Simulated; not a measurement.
# Honeycomb BP monolayer in a perpendicular field, part 3 of 3

Aim: how the honeycomb BP monolayer screens a field along its normal, and what the field does to its bands. A positive field points along +c.

Plane-wave DFT, PBE-D3(BJ), built-in PAW.

So far, gap along the path (eV): step 3 (atoms held, field 0) 0.890; step 4 (field 0.1 V/Å) 0.890.

## (5) Single point, field -0.1 V/Å

Contents of input.yaml:

```yaml
crystal:
  lattice:
    - [3.2058187659, 0.0, 0.0]
    - [-1.602909383, 2.7763204912, 0.0]
    - [0.0, 0.0, 18.0]
  atoms:
    - { symbol: P, position: [0.6666666667, 0.3333333333, 0.5] }
    - { symbol: B, position: [0.3333333333, 0.6666666667, 0.5] }
kpoints:
  mp_grid: { grid: [18, 18, 1] }
  band_path:
    path: [[0, 0, 0], [0.5, 0, 0], [0.33333333, 0.33333333, 0], [0, 0, 0]]
    npoints: 16
hamiltonian:
  xc: pbe
  dispersion: d3bj
scf:
  occupations: { method: fermi_dirac, width: 0.02585 }
  convergence: { dr2_threshold: 1.0e-10 }
efield:
  axis: 3
  dipole_correction: true
  ramp_position: 0.97
  ramp_width: 0.06
  amplitude: -0.1
output:
  write_potential: true
  write_density: true
  volumetric_format: npy
```

Run with:

```console
$ dft run input.yaml --threads 2 --pin off --max-ram 3072MiB --backend cpu --events-out ev --progress --plain --runs-dir out
```

Numbers of over 12 decimals in the logs are rounded to 6 here.

Log:

```text
[...]
Crystal: 2 atoms, lattice volume = 160.207 Å³
Basis set: ecut = 420 eV, 3169 PW (Γ)
Bands: 8, of which v1, the nominal top of the filled ones, is band 4 counted from 1 (3 counted from 0)
Symmetry: 6 space group operations
k-points: 37 of 324 (time reversal used)
[...]
Free energy (F): -911.941434 eV
[...]
Internal energy: -911.941434 eV  (E = F + TS)
E sigma→0 (E₀):  -911.941434 eV
Fermi energy:    -2.608802 eV
Dipole field:    D = -0.014824 V/Å  (p = -0.013125 e·Å, saw-weighted, corrected)
Work function:   not extracted (applied field tilts the vacuum); planar V_es + V_field profile in the machine report
[...]
--- Band table (eV; the first three rows and the last of 37) ---
[...]
[key lines of the parts left out:]
SCF converged after 10 iterations
```

The job ended after 5.6 s (2 threads of Arm Neoverse V1, shared host; peak memory 0.4 GiB; 11 s of CPU time).

The dipole is -0.0131 e·Å, and the gap 0.890 eV.

## (6) Response, atoms held

This step: plane-wave DFT, PBE-D3(BJ), built-in PAW; response to a field along the normal, atoms held.

The dipoles give the slope, and the difference of two potentials shows where the field is screened.

Numbers from this step:

```
equivalent conductor thickness p/(ε₀AE) : 2.668 Å
distance between the outer atoms        : 0 Å
```

The dipole of the cell by applied field:

```
applied field (V/Å)  dipole of the cell (e·Å)
            -0.1000                   -0.0131
             0.0000                   -3.5e-7
             0.1000                    0.0131
```

Local field over the applied field, running mean. From the potentials at -0.1 and 0.1 V/Å; running mean over 2.5 Å. The local field over applied field by z:

```
z (Å)  local field over applied field
 4.03                           1.000
 4.32                           0.999
 4.61                           0.998
 4.90                           0.996
 5.04                           0.995
 5.33                           0.990
 5.62                           0.980
 5.90                           0.963
 6.19                           0.934
 6.48                           0.887
 6.77                           0.816
 7.06                           0.724
 7.20                           0.673
 7.49                           0.568
 7.78                           0.466
 8.06                           0.368
 8.35                           0.276
 8.64                           0.204
 8.93                           0.170
 9.07                           0.170
 9.36                           0.204
 9.65                           0.276
 9.94                           0.368
10.22                           0.466
10.51                           0.568
10.80                           0.673
10.94                           0.724
11.23                           0.816
11.52                           0.887
11.81                           0.934
12.10                           0.963
12.38                           0.980
12.67                           0.990
12.96                           0.995
13.10                           0.996
13.39                           0.998
13.68                           0.999
13.97                           1.000
```

Electrons, planar mean, per unit field. Table of induced electron density by z:

```
z (Å)  induced electron density (e/Å³ per V/Å)
 4.03                                   1.4e-6
 4.32                                   3.0e-6
 4.61                                   6.5e-6
 4.90                                   1.4e-5
 5.04                                   2.0e-5
 5.33                                   4.2e-5
 5.62                                   8.4e-5
 5.90                                   1.6e-4
 6.19                                   3.1e-4
 6.48                                   5.8e-4
 6.77                                  0.00102
 7.06                                  0.00173
 7.20                                  0.00219
 7.49                                  0.00323
 7.78                                  0.00401
 8.06                                  0.00372
 8.35                                  0.00191
 8.64                                  -2.2e-4
 8.93                                  -2.9e-4
 9.07                                   2.9e-4
 9.36                                   2.2e-4
 9.65                                 -0.00191
 9.94                                 -0.00372
10.22                                 -0.00401
10.51                                 -0.00323
10.80                                 -0.00219
10.94                                 -0.00173
11.23                                 -0.00102
11.52                                  -5.8e-4
11.81                                  -3.1e-4
12.10                                  -1.6e-4
12.38                                  -8.4e-5
12.67                                  -4.2e-5
12.96                                  -2.0e-5
13.10                                  -1.4e-5
13.39                                  -6.5e-6
13.68                                  -3.0e-6
13.97                                  -1.4e-6
```

The smaller of the gaps on the path and on the k-mesh, counted as 0 under 0.03 eV. The gap stays at 0.890 eV for applied field from -0.1 to 0.1 V/Å.

By hand: between -0.1 and 0.1 V/Å the dipole changes by 0.02625 e·Å, a slope of 0.1312 e·Å²/V. A perfect conductor of thickness t has p = ε₀AEt, so t = 180.95 × 0.1312 / 8.900 = 2.67 Å (e/ε₀ = 180.95 V·Å, A in Å²).

The induced dipole is that of a conductor 2.67 Å thick.

## (7) Results

* gap without field: 0.890 eV
* ionisation energy, upper face: 5.11 eV
* electron affinity, upper face: 4.22 eV
* equivalent conductor thickness, atoms held: 2.67 Å

What this shows: The induced dipole equals that of a perfect conductor 2.67 Å thick, for a flat layer of atoms; an out-of-plane ε follows only once a thickness t is chosen, by 1 − 1/ε = 2.67 Å / t. The gap stays within 0.01 eV of 0.89 eV over the fields run, up to 0.1 V/Å in size. Semilocal functionals give gaps that are too small, and excitons are not included.

[Logs are printed without paths, hosts, clocks, repeated set-up lines and the standing remarks that a program may print on its own settings, such as how far it seeks lower states.]

[Hosts, paths, dates, database ids (printed as entryN), source tags and the programs' standing remarks are cut or masked in the printed files.]

[Maps of the electrostatic potential energy from the program leave out the sawtooth potential of an applied field or a dipole correction, so their vacuum need not be flat; planar profiles and work functions include it.]
